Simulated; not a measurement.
**What other settings do to the phonons of (ZnO)3(MgO)1 [0001] superlattice, started as wurtzite**

Aim: a phonon run on (ZnO)3(MgO)1 [0001] superlattice, started as wurtzite at the usual settings, then tests of other inputs against it.

Program: an electronic-structure code. Level of theory: DFT PBEsol, scalar-relativistic, plane waves, PAW. Results are calculated unless marked as measured.

The structure was built from a prototype and need not be the compound's stable phase.

## 1. The starting structure

Symmetry: P3m1, No. 156, trigonal system. The conventional cell has a = 3.246 Å, b = 3.246 Å, c = 10.348 Å, α = 90.00°, β = 90.00°, γ = 120.00°. Nearest to Mg lie 4 O at 1.96 to 1.99 Å. Nearest to O lie 4 Zn at 1.97 to 1.98 Å. Nearest to O lie 3 Mg at 1.96 Å and 1 Zn at 1.97 Å. Nearest to O lie 3 Zn at 1.98 Å and 1 Mg at 1.99 Å. Nearest to Zn lie 4 O at 1.98 Å. Farther neighbours and most contacts between anions are not listed.

## 2. Linear response at the zone centre

The cell comes from relaxations at this level that are not shown. The zone centre is the only wavevector solved here; it holds the modes that light can see, as far as symmetry allows. The response to a homogeneous field gives the Born charges and the dielectric tensor, and its change with displacement the Raman tensors.

input.yaml reads:

```yaml
crystal:
  lattice:
    - [3.2464027863, 0.0, 0.0]
    - [-1.6232013932, 2.8114672838, 0.0]
    - [0.0, 0.0, 10.3480081979]
  atoms:
    - { symbol: Mg, position: [0.6666666667, 0.3333333333, 0.7458082318] }
    - { symbol: O, position: [0.3333333333, 0.6666666667, 0.1896926087] }
    - { symbol: O, position: [0.6666666667, 0.3333333333, 0.440116828] }
    - { symbol: O, position: [0.3333333333, 0.6666666667, 0.6901488707] }
    - { symbol: O, position: [0.6666666667, 0.3333333333, 0.9377624084] }
    - { symbol: Zn, position: [0.3333333333, 0.6666666667, -0.0015774821] }
    - { symbol: Zn, position: [0.6666666667, 0.3333333333, 0.2486059013] }
    - { symbol: Zn, position: [0.3333333333, 0.6666666667, 0.4994426332] }
kpoints:
  mp_grid: { grid: [9, 9, 4] }
hamiltonian:
  xc: pbesol
scf:
  occupations: { method: fixed }
output:
  eigenvalues: true
phonons:
  method: dfpt
  dielectric: true
  rigid_motions: translations
  raman: true
```

Run with:

```console
> dft run input.yaml --threads 8 --pin off --max-ram 14336MiB --backend cpu --events-out ev --progress --plain --runs-dir out
```

Numbers of over 12 decimals in the logs are rounded to 6 here.

The program printed:

```text
Engine: dft, x86_64-unknown-linux-gnu
Pseudopotentials: kind: paw
Pseudopotential: Mg, paw, valence charge 10, recommended cutoff 420 eV (normal), Mg.paw
Pseudopotential: O, paw, valence charge 6, recommended cutoff 420 eV (normal), O.paw
Pseudopotential: Zn, paw, valence charge 12, recommended cutoff 420 eV (normal), Zn.paw
Functional definition: PBEsol
  exchange = pbesol_x
  correlation = pbesol_c
Crystal: 8 atoms, lattice volume = 94.448 Å³
Basis set: ecut = 420 eV, 1895 PW (Γ), exchange–correlation on 48×48×144 points (8 copies of the dense FFT grid, shifted against one another)
Bands: 43, of which v1, the nominal top of the filled ones, is band 35 counted from 1 (34 counted from 0)
Symmetry: 6 space group operations
k-points: 95 of 324 (irreducible under 2 space group operations, time reversal used)
Non-local potential: Mg, projectors of the file, l = 0: 3, l = 1: 2, l = 2: 1
Non-local potential: O, projectors of the file, l = 0: 2, l = 1: 2, l = 2: 1
Non-local potential: Zn, projectors of the file, l = 0: 2, l = 1: 2, l = 2: 3, l = 3: 1
PAW form: soft (Blöchl's): semilocal exchange-correlation on the pseudo side does not see the compensation charge
PAW frozen core: Mg, regenerated for the run's functional, and the local potential with it (the file was generated under x = pbe(κ = 0.804, μ = 0.219515), c = pbe(β = 0.066725))
PAW frozen core: O, regenerated for the run's functional, and the local potential with it (the file was generated under x = pbe(κ = 0.804, μ = 0.219515), c = pbe(β = 0.066725))
PAW frozen core: Zn, regenerated for the run's functional, and the local potential with it (the file was generated under x = pbe(κ = 0.804, μ = 0.219515), c = pbe(β = 0.066725))
PAW one-centre angular grid: Mg, 110 points (default); XC on 64 Gauss nodes
PAW one-centre angular grid: O, 110 points (default); XC on 64 Gauss nodes
PAW one-centre angular grid: Zn, 590 points (default); XC on 64 Gauss nodes
Initial density: superposition of atomic densities (neutral atoms: chi_scale 0, normalization atom), corrected by the library's trained network
Initial wavefunctions: pseudopotential atomic-orbital guess
Functional: x = pbesol(κ = 0.804, μ = 0.123457), c = pbesol(β = 0.046)
SCF iter   1: F=—  HF=-14002.091097 eV  |F-HF|=—  |Δ(HF+E_count)|=         —  Δρ=1.54e-2  dr2=1.89e-1  ethr=1.77e-3  ⟨swp⟩=5.0  Hψ=14945  notcnv=0  defer=541
preconditioner: auto → Resta (q_TF=auto, 2.595 Å⁻¹)  ε∞=6.5  [insulator: Δε(μ)=1.006 eV  Ē_g=12.862 eV  n_scr=38 (ndim 8)  ℏωp=30.1 eV  f_vac=0.036  ε∞_Penn≈6.5]
SCF iter   2: F=—  HF=-14002.039889 eV  |F-HF|=—  |Δ(HF+E_count)|=   5.12e-2  Δρ=2.27e-3  dr2=4.32e-3  ethr=2.71e-4  ⟨swp⟩=2.9  Hψ=7983  notcnv=0  defer=559
SCF iter   3: F=—  HF=-14002.039355 eV  |F-HF|=—  |Δ(HF+E_count)|=   5.33e-4  Δρ=1.21e-3  dr2=2.09e-3  ethr=6.18e-6  ⟨swp⟩=2.0  Hψ=4193  notcnv=0  defer=570
SCF iter   4: F=—  HF=-14002.039024 eV  |F-HF|=—  |Δ(HF+E_count)|=   3.31e-4  Δρ=3.96e-4  dr2=1.69e-4  ethr=2.99e-6  ⟨swp⟩=2.7  Hψ=6237  notcnv=0  defer=570
SCF iter   5: F=—  HF=-14002.039007 eV  |F-HF|=—  |Δ(HF+E_count)|=   1.72e-5  Δρ=2.00e-4  dr2=5.11e-5  ethr=2.41e-7  ⟨swp⟩=2.0  Hψ=6440  notcnv=0  defer=440
SCF iter   6: F=—  HF=-14002.038995 eV  |F-HF|=—  |Δ(HF+E_count)|=   1.22e-5  Δρ=9.02e-5  dr2=9.83e-6  ethr=7.29e-8  ⟨swp⟩=2.0  Hψ=6413  notcnv=0  defer=238
SCF iter   7: F=—  HF=-14002.038993 eV  |F-HF|=—  |Δ(HF+E_count)|=   1.87e-6  Δρ=4.36e-5  dr2=1.92e-6  ethr=1.40e-8  ⟨swp⟩=2.0  Hψ=6629  notcnv=0  defer=237
SCF iter   8: F=—  HF=-14002.038995 eV  |F-HF|=—  |Δ(HF+E_count)|=   2.09e-6  Δρ=1.68e-5  dr2=3.24e-7  ethr=2.75e-9  ⟨swp⟩=2.1  Hψ=6727  notcnv=0  defer=237
SCF iter   9: F=—  HF=-14002.038995 eV  |F-HF|=—  |Δ(HF+E_count)|=   1.08e-7  Δρ=5.07e-6  dr2=3.25e-8  ethr=4.63e-10  ⟨swp⟩=2.0  Hψ=6444  notcnv=0  defer=237
SCF iter  10: F=—  HF=-14002.038995 eV  |F-HF|=—  |Δ(HF+E_count)|=   3.35e-9  Δρ=4.27e-6  dr2=1.43e-8  ethr=4.65e-11  ⟨swp⟩=2.0  Hψ=6790  notcnv=0  defer=237
[...]
SCF 1 converged in 13 iterations: F = -14002.038995 eV  dr2 = 5.51e-11
  greatest PAW one-centre occupation: 1.000 electrons in one spin orbital (limit 2), on the Mg atom at site 0 (counted from 0), in its partial waves of l = 0
NSCF: frozen V_eff on 4 k-points
DFPT response loops at Γ: preconditioner auto → Resta (q_TF=auto, 2.595 Å⁻¹)  ε∞=7.3 (no band partly filled); β = 1.00, the filter's whole step (`scf.mixing.beta` (0.50) is not read by the response loops at its default; to damp them type it under 1.00, their step now; it binds the ground state too); Broyden in place of MSR1
── the response to a field inside a basis, on 18×18×6 k-points: an SCF that follows is theirs, and a resumed run solves both again ──
Bands: 36, of which v1, the nominal top of the filled ones, is band 35 counted from 1 (34 counted from 0)
k-points: 513
Initial density: handed on by an earlier stage of this run
Initial wavefunctions: pseudopotential atomic-orbital guess (no wavefunctions were taken with the density)
Eigensolver: Dense (513 Hₖ)
SCF iter   1: F=—  HF=-14001.931682 eV  |F-HF|=—  |Δ(HF+E_count)|=         —  Δρ=6.13e-4  dr2=1.01e-4  ethr=1.00e-1
preconditioner: auto → Resta (q_TF=auto, 2.595 Å⁻¹)  ε∞=9.7  [insulator: Δε(μ)=1.177 eV  Ē_g=10.180 eV  n_scr=38 (ndim 8)  ℏωp=30.1 eV  f_vac=0.032  ε∞_Penn≈9.7]
SCF iter   2: F=—  HF=-14001.931666 eV  |F-HF|=—  |Δ(HF+E_count)|=   1.61e-5  Δρ=2.48e-4  dr2=2.26e-5  ethr=1.44e-7
SCF iter   3: F=—  HF=-14001.931667 eV  |F-HF|=—  |Δ(HF+E_count)|=   9.29e-7  Δρ=1.35e-4  dr2=8.17e-6  ethr=3.23e-8
SCF iter   4: F=—  HF=-14001.931668 eV  |F-HF|=—  |Δ(HF+E_count)|=   7.74e-7  Δρ=5.35e-5  dr2=1.70e-6  ethr=1.17e-8
SCF iter   5: F=—  HF=-14001.931667 eV  |F-HF|=—  |Δ(HF+E_count)|=   5.26e-7  Δρ=1.25e-5  dr2=1.41e-7  ethr=2.42e-9
SCF iter   6: F=—  HF=-14001.931667 eV  |F-HF|=—  |Δ(HF+E_count)|=   7.39e-8  Δρ=3.75e-6  dr2=1.03e-8  ethr=2.02e-10
SCF iter   7: F=—  HF=-14001.931667 eV  |F-HF|=—  |Δ(HF+E_count)|=   3.30e-9  Δρ=2.30e-6  dr2=4.19e-9  ethr=1.47e-11
SCF iter   8: F=—  HF=-14001.931667 eV  |F-HF|=—  |Δ(HF+E_count)|=  2.73e-10  Δρ=6.75e-7  dr2=5.33e-10  ethr=5.99e-12
SCF iter   9: F=—  HF=-14001.931667 eV  |F-HF|=—  |Δ(HF+E_count)|=  1.47e-10  Δρ=3.89e-7  dr2=1.31e-10  ethr=1.00e-12
SCF iter  10: F=-14001.931667 eV  HF=-14001.931667 eV  |F-HF|=2.00e-11  |Δ(HF+E_count)|=  1.46e-11  Δρ=1.15e-7  dr2=2.56e-11  ethr=1.00e-12
SCF 1 converged in 10 iterations: F = -14001.931667 eV  dr2 = 2.56e-11
[...]
k-point 2: bands = [... 31 lower, 6.5235, 6.5235, 6.7810, 6.7810, 8.7652, 9.1810, 11.5395, 12.5368, ... 4 higher]
  k-point 94: bands = [... 31 lower, 5.2314, 5.5493, 5.6996, 5.9637, 12.1734, 12.5214, 13.8967, 13.9592, ... 4 higher]
--- Phonons (Γ-DFPT): 16 representative perturbations + reference, on 95 of 324 k-points (Σ response iterations 63) ---
  k mesh reduced under 2 symmetry operations, with k and −k counted as one. Each operation leaves every solved perturbation unchanged. A smaller set is not considered because the run solves the response to a homogeneous field
  ASR residual: 9.655e-5 → 0.000e0 eV/Å²; symmetrization residual: 3.678e-5 eV/Å²
  ASR residual per site (eV/Å²): 8.60e-5 9.66e-5 4.39e-5 6.59e-5 3.92e-5 1.05e-5 9.43e-5 1.71e-5
  Γ frequencies (cm⁻¹): 0.00 0.00 0.00 70.81 70.81 77.73 77.73 118.03 118.03 177.08 203.49 303.89 386.41 386.41 395.02 398.08 398.08 412.58 412.58 525.64 533.77 533.77 536.83 582.66
  ε∞ (high-frequency dielectric tensor):
        4.460552     0.000000     0.000000
        0.000000     4.460552    -0.000000
        0.000000    -0.000000     4.353115
  ε⁰ (static dielectric tensor: ions relaxed, cell fixed):
        8.745127     0.000000     0.000000
        0.000000     8.745127    -0.000000
        0.000000    -0.000000     9.218141
  ε⁰ − ε∞ (ionic part):
        4.284575     0.000000     0.000000
        0.000000     4.284575    -0.000000
        0.000000    -0.000000     4.865026
  softest optical mode at Γ: 70.81 cm⁻¹; the repairs (sum rule, projections) moved no ω² at Γ by more than (4.08 cm⁻¹)²
  Born effective charges Z* (e; rows j = field, columns β = displacement):
    site 0:
         1.78949   -0.00000    0.00000
         0.00000    1.78949   -0.00000
         0.00000   -0.00000    2.25280
    site 1:
        -2.10381   -0.00000   -0.00000
        -0.00000   -2.10381    0.00000
        -0.00000    0.00000   -1.92377
    site 2:
        -2.09767   -0.00000   -0.00000
         0.00000   -2.09767    0.00000
        -0.00000    0.00000   -1.94986
    site 3:
        -1.71916   -0.00000   -0.00000
        -0.00000   -1.71916    0.00000
        -0.00000    0.00000   -2.34192
    site 4:
        -2.18618   -0.00000   -0.00000
        -0.00000   -2.18618    0.00000
        -0.00000    0.00000   -1.99154
    site 5:
         2.11141    0.00000    0.00000
         0.00000    2.11141   -0.00000
         0.00000   -0.00000    2.08963
    site 6:
         2.11400    0.00000    0.00000
         0.00000    2.11400   -0.00000
         0.00000   -0.00000    1.92416
    site 7:
         2.09191    0.00000    0.00000
         0.00000    2.09191   -0.00000
         0.00000   -0.00000    1.94051
  Z* charge neutrality: 1.864e-2 e pre-enforcement
  solved inside a basis spanned on kpoints, on 18×18×6 k-points transformed towards the longest dipole: ε∞ is read to err by 2.3e-2, Z* by 1.8e-2 e (field_mesh: kpoints solves on kpoints); Z* is corrected for what the basis lacks
  Raman tensors (in the event stream and the table raman_tensors.tsv): an entry may err by 5.8e-2 Å², one of the second-order susceptibility by 7.7e-1 pm/V (basis, points and sum rule); their sum over the sites missed zero by 5.017e-3 Å² ahead of its enforcement
  optical modes at Γ without the LO–TO term, one row a degenerate level:
      ω (cm⁻¹)  modes    IR ((D/Å)²/amu)  static Raman (Å⁴/amu)  depolarisation
         70.81      2             0.0001                 0.3232           0.750
         77.73      2             0.0012                 0.7687           0.750
        118.03      2             0.0307                 1.4788           0.750
        177.08      1             0.0350                 0.9153           0.079
        203.49      1             0.0213                 0.1745           0.314
        303.89      1             2.0276                 2.8862           0.337
        386.41      2            41.6378                 2.3660           0.750
        395.02      1            28.7285                 1.1345           0.720
        398.08      2             7.6412                 4.3199           0.750
        412.58      2             0.4684                10.3300           0.750
        525.64      1             0.0000                 0.0453           0.041
        533.77      2            13.4514                12.7004           0.750
        536.83      1             0.0062                51.3021           0.029
        582.66      1             2.6224                 2.9363           0.518
  optical modes at Γ + LO–TO along q̂ = [1.0000, 0.0000, 0.0000]:
      ω (cm⁻¹)  modes    IR ((D/Å)²/amu)  static Raman (Å⁴/amu)  depolarisation
         70.81      1             0.0000                 0.1616           0.750
         70.81      1             0.0000                 0.1643           0.750
         77.73      1             0.0006                 0.3843           0.750
         77.73      1             0.0001                 0.3835           0.750
        118.03      1             0.0153                 0.7394           0.750
        118.19      1             0.0037                 0.8751           0.750
        177.08      1             0.0350                 0.9153           0.079
        203.49      1             0.0213                 0.1745           0.314
        303.89      1             2.0276                 2.8862           0.337
        386.41      1            20.8189                 1.1830           0.750
        395.02      1            28.7285                 1.1345           0.720
        396.13      1             0.0200                 2.5665           0.750
        398.08      1             3.8206                 2.1599           0.750
        412.32      1             0.0077                 4.9179           0.750
        412.58      1             0.2342                 5.1650           0.750
        478.81      1             6.2337                12.1558           0.750
        525.64      1             0.0000                 0.0453           0.041
        533.77      1             6.7257                 6.3502           0.750
        536.83      1             0.0062                51.3021           0.029
        582.66      1             2.6224                 2.9363           0.518
        605.59      1            25.3502                32.3469           0.750
  optical modes at Γ + LO–TO along q̂ = [0.0000, 1.0000, 0.0000]:
      ω (cm⁻¹)  modes    IR ((D/Å)²/amu)  static Raman (Å⁴/amu)  depolarisation
         70.81      1             0.0000                 0.1616           0.750
         70.81      1             0.0000                 0.1643           0.750
         77.73      1             0.0006                 0.3843           0.750
         77.73      1             0.0001                 0.3835           0.750
        118.03      1             0.0153                 0.7394           0.750
[...]
optical modes at Γ + LO–TO along q̂ = [0.0000, 0.0000, 1.0000]:
      ω (cm⁻¹)  modes    IR ((D/Å)²/amu)  static Raman (Å⁴/amu)  depolarisation
[...]
118.03      2             0.0307                 1.4788           0.750
        177.29      1             0.0060                 0.7474           0.018
        203.60      1             0.0033                 0.0916           0.113
        308.79      1             0.1594                 1.0652           0.005
        386.41      2            41.6378                 2.3660           0.750
        398.08      2             7.6412                 4.3199           0.750
        412.58      2             0.4684                10.3300           0.750
        525.64      1             0.0000                 0.0430           0.029
        530.91      1            13.1918                72.4556           0.636
        533.77      2            13.4514                12.7004           0.750
        537.17      1             0.7630                57.1008           0.128
        619.41      1            19.3175                74.8425           0.750
[key lines of the parts left out:]
SCF converged after 13 iterations
Free energy (F): -14002.038995 eV
Fermi energy:    6.790631 eV
```

Run time: 19 min. Hardware: 8 threads of Intel Xeon 6975P-C (Granite Rapids), shared host; peak memory 8.9 GiB.

In the SCF lines HF is the Harris–Foulkes energy and dr2 the Hartree energy of the density residual, in eV; the loop may stop once dr2 is under the threshold and the program's other checks hold. Hψ counts applications of the Hamiltonian.

Numbers from this step:

```
gap on the k-mesh                                       : 1.124 eV
volume per atom                                         : 11.81 Å³
sum-rule residual before enforcement                    : 9.66e-5 eV/Å²
miss of the charge sum rule                             : 0.01864 e
estimated error of the dielectric tensor                : 0.02330
estimated error of the Born charges                     : 0.01801 e
point group                                             : 3m
highest optical mode at the zone centre (no LO-TO term) : 582.7 cm⁻¹
lowest optical zone-centre mode                         : 70.81 cm⁻¹
mean high-frequency dielectric constant                 : 4.425
largest Born charge (third of the trace)                : -2.121 e
mean static dielectric constant                         : 8.903
top of the zone-centre spectrum with the field          : 619.4 cm⁻¹
```

Without the LO-TO term. Patterns of degenerate modes are one choice out of their space. Modes at Γ, with each element's share of the kinetic energy:

```
mode  frequency (cm⁻¹)  symmetry  Mg %  O %  Zn %
   1               0.0  acoustic     9   22    69
   2               0.0  acoustic     9   22    69
   3               0.0  acoustic     9   22    69
   4              70.8         E     0   17    83
   5              70.8         E     0   17    83
   6              77.7         E     7   18    74
   7              77.7         E     7   18    74
   8             118.0         E    45   31    24
   9             118.0         E    45   31    24
  10             177.1        A1     0   12    88
  11             203.5        A1    11   14    75
  12             303.9        A1    35   24    41
  13             386.4         E     0   82    18
  14             386.4         E     0   82    18
  15             395.0        A1    18   71    11
  16             398.1         E     0   83    17
  17             398.1         E     0   83    17
  18             412.6         E     0   85    15
  19             412.6         E     0   85    15
  20             525.6        A1     1   97     2
  21             533.8         E    38   62     0
  22             533.8         E    38   62     0
  23             536.8        A1     2   87    11
  24             582.7        A1    25   71     4
```

Displacements in mode 4 (70.8 cm⁻¹), the largest set to 1:
```
Mg1  0.13  0.00  0.00
O2  -0.15  0.00  0.00
O3   0.90  0.03  0.00
O4   0.16  0.00  0.00
O5  -0.81 -0.02  0.00
Zn6 -0.91 -0.03  0.00
Zn7 -0.16  0.00  0.00
Zn8  1.00  0.03  0.00
```

Displacements in mode 24 (582.7 cm⁻¹), the largest set to 1:
```
Mg1  0.00  0.00 -0.73
O2   0.00  0.00 -0.68
O3   0.00  0.00 -0.64
O4   0.00  0.00  1.00
O5   0.00  0.00  0.68
Zn6  0.00  0.00  0.06
Zn7  0.00  0.00  0.16
Zn8  0.00  0.00 -0.04
```

Before it was imposed, the acoustic sum rule was missed by 9.7e-5 eV/Å² and the charge sum rule by 0.019 e. Small misses are needed for a sound result but don't prove that mesh and cutoff are converged. The lowest optical mode is real, 70.8 cm⁻¹.

The log warns of the k mesh: “the force constants stand on the 9×9×4 k-mesh, whose period is 12.00 times the interband length at k = (0.0000, 0.0000, 0.0000), direct gap 1.124 eV, under 14: take them and everything formed from them as unconverged”.

## 3. Test: Anderson mixing at beta 1.5

The change under test: Anderson mixing at beta 1.5. Strong mixing can keep the SCF from settling. Against the base run the input also has no field response, no Raman tensors and a cap on SCF iterations.

input.yaml: that of step 2 with these lines changed.

```diff
@@ -20,2 +20,4 @@
   occupations: { method: fixed }
+  max_iter: 100
+  mixing: { algorithm: anderson, beta: 1.5, ndim: 1, preconditioner: none }
 output:
@@ -24,4 +26 @@
   method: dfpt
-  dielectric: true
-  rigid_motions: translations
-  raman: true
```

The program printed:

```text
Error: invalid value for `scf.mixing.beta`: must be finite and in (0, 1]; got 1.5
```

The job ended after 0.02 s (8 threads; peak memory 0.042 GiB).

The program refused the input before any cycle.

The program's message: “Error: invalid value for `scf.mixing.beta`: must be finite and in (0, 1]; got 1.5”

The fault put into the input: mixing far too strong.

[end of part 1 of 2]

[Logs are printed without paths, hosts, clocks, repeated set-up lines and the standing remarks that a program may print on its own settings, such as how far it seeks lower states.]

[Hosts, paths, dates, database ids (printed as entryN), source tags and the programs' standing remarks are cut or masked in the printed files.]
